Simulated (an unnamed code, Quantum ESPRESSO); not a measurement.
# blue phosphorene, 3×3 cell, one P replaced by O: simulated STM images, part 2 of 2

Aim: filled- and empty-state images of blue phosphorene, 3×3 cell, one P replaced by O in the Tersoff-Hamann picture.

Quantum ESPRESSO 7.5; plane-wave DFT, LDA, GBRV ultrasoft pseudopotentials; geometry and cross-check by the unnamed code with PAW datasets.

So far. Step 2 (Relaxation with the unnamed code): The relaxation lowers the energy by 59 meV an atom. Step 4 (Electrostatic potential): The vacuum is flat to 0.9 meV/Å, so its level is well defined. Inside the slab the curve depends on the local part of the pseudopotentials; only the vacuum level has a meaning of its own.

## Step 7: Image for the window 0 to 1 eV

Input file ildos1.in:

```
&inputpp
  prefix = 'nscf'
  outdir = './out'
  filplot = 'ildos1.dat'
  plot_num = 10
  emin = -2.3247
  emax = -1.3247
/
```

On the command line:

```sh
$ OMP_NUM_THREADS=1 mpirun -n 4 pp.x -in ildos1.in > ildos1.out
```

This step gave:

| Item | Value |
| --- | --- |
| corrugation, 0 to 1 eV, current set at 2.5 Å | 0.8009 Å |
| corrugation, 0 to 1 eV, current set at 3.5 Å | 0.7152 Å |
| decay constant κ of the states from 0 to 1 eV (the density falls as exp(−2κz)) | 1.243 Å⁻¹ |

Window 0 to 1 eV. Table of planar mean of the window's density by height over the top atom:

```
height over the top atom (Å)  planar mean of the window's density (e/Å³)
                        1.50                                      5.5e-4
                        1.70                                      3.6e-4
                        1.90                                      2.3e-4
                        2.10                                      1.5e-4
                        2.30                                      9.3e-5
                        2.50                                      5.8e-5
                        2.70                                      3.6e-5
                        2.90                                      2.2e-5
                        3.10                                      1.3e-5
                        3.30                                      8.1e-6
                        3.50                                      4.9e-6
                        3.70                                      3.0e-6
                        3.90                                      1.8e-6
                        4.10                                      1.1e-6
                        4.30                                      6.6e-7
                        4.50                                      4.0e-7
                        4.70                                      2.4e-7
                        4.90                                      1.4e-7
```

Density over a1 and a2. Window 0 to 1 eV about the Fermi level; constant height, 2.5 Å over the top atom.

Ten even steps from '_' (1.55 × 1e-5 e/Å³) to '@' (9.18 × 1e-5 e/Å³), each cell a mean:
```
####%%%%%%@@@@@@@@%%##**++==----==++##%%@@@@@@@@@@%%%%%%####
@@@@@@@@@@@@%%%%##**++==--------==++**####%%@@@@@@@@@@@@%%%%
%%@@@@@@%%##**++====------::------==++++**##%%@@@@@@%%%%%%%%
########**++==------------------------==++**##########****##
++**++++==--::::----========----::::--====++++++++++====++++
========--------==++******++==--------==========----------==
==============++####%%%%##**++==============--::::..::::----
====++++++**##%%@@@@@@@@%%##**++++======----::........::----
==++**##%%%%@@@@@@@@@@@@@@%%####**++==--::::..______..::----
++##%%@@@@@@@@%%%%%%@@@@@@@@%%##**++--::....________..::--==
##%%@@@@%%%%##****##%%@@@@@@%%##++==--::..________..::--==++
%%@@@@%%**++======++##%%@@@@%%##++==::::..........::--==**##
%%%%##++==::::::--++**%%%%%%%%**++==--::::::::::----==**##%%
##**==--........--==**##%%%%%%##++==------------==++##%%%%%%
++--::..______..--==**##%%@@%%##**++==========++**##%%@@%%##
--..__________..--==**%%@@@@%%##**++======++**##%%@@@@%%**++
..____________..--==##%%@@@@%%##++========++##%%@@@@%%**==::
______________..--++##@@@@@@##**==----==++**%%@@@@%%**==::..
____________..::==**%%@@@@%%**==------==**##@@@@%%**==--..__
..........::--==**%%@@@@%%##++--::::==++##%%@@@@##++==::....
----------==++**%%@@@@@@##**==--::--++##%%@@@@%%##**====----
++++++****##%%%%@@@@@@%%**++------==**%%@@@@@@@@%%##****++++
```
Columns: a1 from 0 to 0.978; rows upwards: a2 from 0 to 0.978.

Tip height over the top atom over a1 and a2. Window 0 to 1 eV about the Fermi level; constant current, set by the mean density at 2.5 Å.

Ten even steps from '0' (1.89 Å) to '9' (2.68 Å), each cell a mean:
```
899999999998765567899999999998
999999998877655667889999999999
999998877665555566778899999999
898877655555655555667888888888
787765545567766544567777777777
776655556788876555667776655566
666666778999887666666665444456
677778899999988777666544333456
778899999999999887665432223456
789999999999999987654321123466
899999888899999876543222234567
999987667789999876543333345688
998765446789999876555555567899
886532235689999877666666778999
764211235689999887666677899998
532000135689999987666788999987
310000135789999877667789999865
100000236789998766567899998643
111111346899998655568999986532
322334568999987545678999876533
555566789999876555789999887655
777788999999876567899999988777
```
Columns: a1 from 0 to 0.978; rows upwards: a2 from 0 to 0.978.

Density over a1 and a2. Window 0 to 1 eV about the Fermi level; constant height, 3.5 Å over the top atom.

Ten even steps from '0' (1.28 × 1e-6 e/Å³) to '9' (7.59 × 1e-6 e/Å³), each cell a mean:
```
777888998876543445678899888777
889888887655333345677888998989
888877765443333344567778888888
777666444434333344456667777777
666544444444444444445666555555
445444444566654444444444433344
444445567777775544444332222233
445567788998877655443221111223
456678899999887665432110001123
678888888889888765421000001234
788888777888988765321000012356
888876656678898754321111123467
886654334667888754322122345678
764433334477988755433334557888
543110124477898765444455688887
431000024467998765444467888865
201211024578888665445668888744
001110134678987654445688886533
000002346788886543457789876332
211233467889875444467898865333
444345678898764434578998866534
555677889987654344678988886755
```
Columns: a1 from 0 to 0.978; rows upwards: a2 from 0 to 0.978.

Tip height over the top atom over a1 and a2. Window 0 to 1 eV about the Fermi level; constant current, set by the mean density at 3.5 Å.

Ten even steps from '0' (3.00 Å) to '9' (3.66 Å), each cell a mean:
```
889999999987765567899999999989
999999998876555567789999999999
999998877665555566778899999999
888877666655555556677888888888
777766666666666666667777777777
666666667777776666666666655566
566667778898887766666554333445
567778899999988877655432222345
678899999999999887654210012345
789999999999999976543100012356
899999988899999876532100123567
999987777789999876532222345678
998765556789999876543334567899
886543445789999876654455678999
765422345689999877655667889998
642201245689999887666688999987
420001245789999877667889999875
210001346789998866667899998754
221223457899998766678899987643
433445678999987666679999987644
665567889999886666789999887665
777888999999776566889999988777
```
Columns: a1 from 0 to 0.978; rows upwards: a2 from 0 to 0.978.

## Step 8: States from -0.4 to 0.4 eV

Input file ildos2.in:

```
&inputpp
  prefix = 'nscf'
  outdir = './out'
  filplot = 'ildos2.dat'
  plot_num = 10
  emin = -2.7247
  emax = -1.9247
/
```

On the command line:

```sh
$ OMP_NUM_THREADS=1 mpirun -n 4 pp.x -in ildos2.in > ildos2.out
```

This step gave:

- corrugation, -0.4 to 0.4 eV, current set at 2.5 Å: 1.405 Å
- decay constant κ of the states from -0.4 to 0.4 eV (the density falls as exp(−2κz)): 1.345 Å⁻¹

Window -0.4 to 0.4 eV. The planar mean of the window's density by height over the top atom:

```
height over the top atom (Å)  planar mean of the window's density (e/Å³)
                        1.50                                      1.3e-4
                        1.70                                      8.1e-5
                        1.90                                      4.9e-5
                        2.10                                      2.9e-5
                        2.30                                      1.7e-5
                        2.50                                      1.0e-5
                        2.70                                      6.0e-6
                        2.90                                      3.5e-6
                        3.10                                      2.0e-6
                        3.30                                      1.2e-6
                        3.50                                      7.0e-7
                        3.70                                      4.1e-7
                        3.90                                      2.4e-7
                        4.10                                      1.4e-7
                        4.30                                      8.2e-8
                        4.50                                      4.6e-8
                        4.70                                      2.5e-8
                        4.90                                      1.5e-8
```

Tip height over the top atom over a1 and a2. Window -0.4 to 0.4 eV about the Fermi level; constant current, set by the mean density at 2.5 Å.

Ten even steps from '0' (1.56 Å) to '9' (2.94 Å), each cell a mean:
```
456777888889999999888888776654
677888888899999999888888877655
778887778899999998877788877666
777776667899999887666777776666
666544567899998765445566655556
433224568889887653223344433344
101245778888887653100111000111
124567788888887764210001110000
456788888888887765310022221001
677888777778888765310133321024
778877666677887765300223200256
777766555667777654200111013566
665555555556666654310000245666
445555555445566665310013566665
445555555445667765310245777654
455555555456777765202467777654
556666555567788764114678876655
556665555567887753246788876555
555555555678887654567888765555
555555556778887666678887665555
445555567788888777888887665555
445566778888888888888887766554
```
Columns: a1 from 0 to 0.978; rows upwards: a2 from 0 to 0.978.

## Step 9: Cross-check with the unnamed code

A second code with its own PAW datasets, on the same atoms.

Level of this step: plane-wave DFT, PBE, unnamed-code PAW (unnamed code).

Input file input.yaml:

```yaml
crystal:
  lattice:
    - [9.84, 0.0, 0.0]
    - [-4.92, 8.5216899732, 0.0]
    - [0.0, 0.0, 16.24]
  atoms:
    - { symbol: P, position: [0.2204456888, 0.1128876445, 0.4595459298] }
    - { symbol: P, position: [0.2204456888, 0.4408913777, 0.4595459298] }
    - { symbol: P, position: [0.2266531145, 0.7799932239, 0.4670837265] }
    - { symbol: P, position: [0.5533401094, 0.1066802188, 0.4670837265] }
    - { symbol: P, position: [0.5570333788, 0.4451833561, 0.4642685426] }
    - { symbol: P, position: [0.5533401094, 0.7799932239, 0.4670837265] }
    - { symbol: P, position: [0.8924419556, 0.1128876445, 0.4595459298] }
    - { symbol: P, position: [0.8881499773, 0.4451833561, 0.4642685426] }
    - { symbol: P, position: [0.8881499773, 0.7762999546, 0.4642685426] }
    - { symbol: O, position: [0.1111111111, 0.2222222222, 0.4992590435], spin: 1.0 }
    - { symbol: P, position: [0.1106061285, 0.5474772689, 0.5400176433] }
    - { symbol: P, position: [0.1106061285, 0.8964621929, 0.5400176433] }
    - { symbol: P, position: [0.4368711404, 0.2227272049, 0.5400176433] }
    - { symbol: P, position: [0.4368711404, 0.5474772689, 0.5400176433] }
    - { symbol: P, position: [0.4444444444, 0.8888888889, 0.5461400469] }
    - { symbol: P, position: [0.7858560645, 0.2227272049, 0.5400176433] }
    - { symbol: P, position: [0.7777777778, 0.5555555556, 0.5418004533] }
    - { symbol: P, position: [0.7858560645, 0.8964621929, 0.5400176433] }
magnetization:
  spin_polarized: true
kpoints:
  mp_grid: { grid: [5, 5, 1] }
hamiltonian:
  xc: pbe
scf:
  occupations: { method: fermi_dirac, width: 0.05 }
  convergence: { dr2_threshold: 1.0e-08 }
output:
  band_densities:
    - { e_range: [-1.0, 0.0] }
    - { e_range: [0.0, 1.0] }
    - { e_range: [-0.4, 0.4] }
  write_potential: true
  write_density: true
  volumetric_format: npy
```

On the command line:

```sh
$ dft run input.yaml --threads 4 --pin off --max-ram 8192MiB --backend cpu --events-out ev --progress --plain --runs-dir out
```

Wall time 46 s (4 threads); peak memory 2.6 GiB; 2.9 min of CPU time.

This step gave:

```
free energy                                                                         : -13411.1734 eV
energy at zero smearing                                                             : -13411.1589 eV
smearing term TS                                                                    : 0.02893 eV
Fermi energy                                                                        : -2.068 eV
corrugation, -1 to 0 eV, current set at 3.5 Å                                       : 2.423 Å
decay constant κ of the states from -1 to 0 eV (the density falls as exp(−2κz))     : 1.295 Å⁻¹
apparent barrier height (κ/0.512)², -1 to 0 eV                                      : 6.393 eV
corrugation, 0 to 1 eV, current set at 2.5 Å                                        : 0.8025 Å
corrugation, 0 to 1 eV, current set at 3.5 Å                                        : 0.8914 Å
decay constant κ of the states from 0 to 1 eV (the density falls as exp(−2κz))      : 1.238 Å⁻¹
apparent barrier height (κ/0.512)², 0 to 1 eV                                       : 5.841 eV
corrugation, -0.4 to 0.4 eV, current set at 2.5 Å                                   : 1.480 Å
corrugation, -0.4 to 0.4 eV, current set at 3.5 Å                                   : 1.813 Å
decay constant κ of the states from -0.4 to 0.4 eV (the density falls as exp(−2κz)) : 1.303 Å⁻¹
```

Tip height over the top atom over a1 and a2. Window -1 to 0 eV about the Fermi level; constant current, set by the mean density at 3.5 Å.

Values in Å, 12 rows by 16 columns, each cell a mean:
```
3.09 3.23 3.40 3.59 3.78 3.94 4.05 4.11 4.09 4.01 3.87 3.70 3.51 3.33 3.16 3.05
3.28 3.41 3.55 3.71 3.89 4.03 4.11 4.12 4.05 3.92 3.75 3.58 3.44 3.31 3.21 3.19
3.17 3.32 3.52 3.73 3.91 4.02 4.05 4.01 3.89 3.71 3.49 3.29 3.15 3.06 3.03 3.06
2.71 3.21 3.51 3.72 3.84 3.89 3.88 3.80 3.64 3.38 2.94 2.46 2.63 2.76 2.69 2.39
2.96 3.36 3.54 3.63 3.66 3.67 3.65 3.58 3.42 3.09 2.43 2.54 2.95 2.97 2.70 2.29
3.27 3.38 3.39 3.34 3.31 3.36 3.40 3.39 3.25 2.95 2.72 2.94 3.05 2.93 2.74 2.97
3.20 3.13 3.03 2.95 2.96 3.07 3.17 3.22 3.15 2.92 2.69 2.71 2.72 2.81 3.03 3.18
2.98 3.01 3.05 3.05 3.01 2.96 3.05 3.19 3.19 2.97 2.38 2.27 2.87 3.15 3.19 3.08
3.06 3.17 3.21 3.16 3.04 2.99 3.18 3.35 3.34 3.18 3.03 3.17 3.34 3.33 3.15 2.98
3.15 3.23 3.20 3.09 2.97 3.14 3.41 3.53 3.53 3.49 3.50 3.53 3.49 3.29 3.02 3.01
3.11 3.12 3.04 2.94 3.11 3.45 3.65 3.75 3.78 3.78 3.76 3.68 3.50 3.18 2.93 3.01
2.98 2.99 3.04 3.24 3.53 3.74 3.89 3.97 4.00 3.96 3.87 3.73 3.50 3.22 3.01 2.97
```
Columns: a1 from 0 to 0.972; rows upwards: a2 from 0 to 0.972.

Tip height over the top atom over a1 and a2. Window 0 to 1 eV about the Fermi level; constant current, set by the mean density at 2.5 Å.

Ten even steps from '_' (1.92 Å) to '@' (2.72 Å), each cell a mean:
```
####%%%%@@@@@@@@@@@@@@@@%%####**======++**##%%%%@@@@@@@@@@@@@@@@%%%%####
%%%%@@@@@@@@@@@@@@%%%%####**++==----==++**####%%%%@@@@@@@@@@@@@@@@%%%%%%
@@@@@@@@@@@@%%%%####**++++====------==++++****##%%%%@@@@@@@@@@@@%%%%%%%%
%%%%%%%%%%####**++==========================++**##%%%%%%%%%%%%%%%%##%%%%
##%%######**++========++++******++++========++****####%%########****####
**##******++++==++++**##########****++====++++******##******++++++++****
****************####%%%%@@@@%%%%####******************++++========++++**
****########%%%%@@@@@@@@@@@@@@@@%%%%########******++++==--------==++++**
**##%%%%%%@@@@@@@@@@@@@@@@@@@@@@@@@@%%%%####****++==--::::..::--==++++**
##%%@@@@@@@@@@@@@@@@@@@@@@@@@@@@@@@@@@%%##****++==--::......::--==++**##
%%@@@@@@@@@@@@%%%%%%%%%%@@@@@@@@@@@@%%%%##**++==--::::::::::--====++**##
@@@@@@%%%%####********##%%%%@@@@@@%%%%##**++++==----------====++**####%%
%%%%####**++==----==++**####%%%%%%%%%%##****++++++====++++++****##%%%%%%
##**++==--::......::--++**##%%%%%%%%%%####******++++++****####%%%%%%%%%%
++==::..________..::--==**##%%%%@@@@%%%%####**********##%%%%%%@@@@%%##**
--::..____________..--++**##%%@@@@@@@@%%####******####%%@@@@@@@@%%##**++
..______________..::==++##%%@@@@@@@@%%%%##********##%%@@@@@@@@@@%%**==--
________________..--++##%%@@@@@@@@%%%%**++++++**##%%@@@@@@@@@@%%**==::..
______________..--++**%%@@@@@@@@@@%%**++====++**##%%@@@@@@@@%%##++--..__
..........::--==++##%%@@@@@@@@@@%%**++==--==**##%%@@@@@@@@@@%%**++--::..
--------==++**##%%%%@@@@@@@@@@%%##++======++##%%@@@@@@@@@@@@%%##**++==--
++++****####%%@@@@@@@@@@@@@@%%##**++====++**%%%%@@@@@@@@@@@@%%%%##****++
```
Columns: a1 from 0 to 0.972; rows upwards: a2 from 0 to 0.972.

## Step 10: SCF with pw.x, with conv_thr = 1e-06

How much does a setting matter? One run is repeated with a change.

Level of this step: plane-wave DFT, LDA, GBRV ultrasoft pseudopotentials (Quantum ESPRESSO 7.5).

Input file scf.w0.in:

```
&control
  prefix = 'scf.w0'
  outdir = './out'
  pseudo_dir = './pseudo'
  calculation = 'scf'
  tprnfor = .true.
/
&system
  ibrav = 0
  nat = 18
  ntyp = 2
  ecutwfc = 40
  ecutrho = 200
  occupations = 'smearing'
  smearing = 'gaussian'
  degauss = 0.01
  nspin = 2
  starting_magnetization(2) = 0.17
/
&electrons
  conv_thr = 1e-06
  mixing_beta = 0.4
  electron_maxstep = 120
  mixing_mode = 'local-TF'
/
ATOMIC_SPECIES
  P   30.9738  p_lda_v1.5.uspp.F.UPF
  O   15.9990  o_lda_v1.2.uspp.F.UPF
CELL_PARAMETERS angstrom
  9.83999999997756 0.00000000000000 0.00000000000000
  -4.91999999998878 8.52168997321944 0.00000000000000
  0.00000000000000 0.00000000000000 16.24000000000000
ATOMIC_POSITIONS crystal
  P   0.220445688849 0.112887644485 0.459545929820
  P   0.220445688849 0.440891377697 0.459545929820
  P   0.226653114512 0.779993223923 0.467083726453
  P   0.553340109411 0.106680218821 0.467083726453
  P   0.557033378769 0.445183356051 0.464268542629
  P   0.553340109411 0.779993223923 0.467083726453
  P   0.892441955636 0.112887644485 0.459545929820
  P   0.888149977282 0.445183356051 0.464268542629
  P   0.888149977282 0.776299954564 0.464268542629
  O   0.111111111111 0.222222222222 0.499259043511
  P   0.110606128453 0.547477268866 0.540017643276
  P   0.110606128453 0.896462192920 0.540017643276
  P   0.436871140414 0.222727204881 0.540017643276
  P   0.436871140414 0.547477268866 0.540017643276
  P   0.444444444444 0.888888888889 0.546140046852
  P   0.785856064467 0.222727204881 0.540017643276
  P   0.777777777778 0.555555555556 0.541800453280
  P   0.785856064467 0.896462192920 0.540017643276
K_POINTS automatic
  3 3 1 0 0 0
```

On the command line:

```sh
$ OMP_NUM_THREADS=1 mpirun -n 4 pw.x -nk 1 -in scf.w0.in > scf.w0.out
```

Beside the run it was changed from:

```
        quantity   this run  unchanged run  difference
free energy (eV)  -4034.183      -4034.183           0
  SCF iterations         14             14
```

The free energy moves by +0 meV an atom.

## Step 11: Results

| Quantity | Value |
| --- | --- |
| corrugation, -1 to 0 eV, current set at 3.5 Å | 0.99 Å |
| corrugation, 0 to 1 eV, current set at 2.5 Å | 0.80 Å |
| corrugation, 0 to 1 eV, current set at 3.5 Å | 0.72 Å |
| corrugation, -0.4 to 0.4 eV, current set at 2.5 Å | 1.40 Å |

The largest range of heights, 1.40 Å, belongs to the window -0.4 to 0.4 eV. For filled states (-1 to 0 eV) the brightest point lies 0.1 Å, in the plane, from a top P atom, and the map's contrast (largest over least) is 17. For empty states (0 to 1 eV) the brightest point lies 1.5 Å, in the plane, from a lower P atom (1.4 Å under the top plane), and the map's contrast (largest over least) is 6.6. Corrugations from the two codes differ by at most 1.43 Å; the cause was not traced. The unnamed code ran under PBE. The images are Tersoff-Hamann maps for an s-wave tip at heights below those of a real microscope, with no tip-induced band bending.

[Logs are printed without paths, hosts, clocks, repeated set-up lines and the standing remarks that a program may print on its own settings, such as how far it seeks lower states.]

[Hosts, paths, dates, database ids (printed as entryN), source tags and the programs' standing remarks are cut or masked in the printed files.]

[Maps of the electrostatic potential energy from the unnamed code leave out the sawtooth potential of an applied field or a dipole correction, so their vacuum need not be flat; planar profiles and work functions include it.]
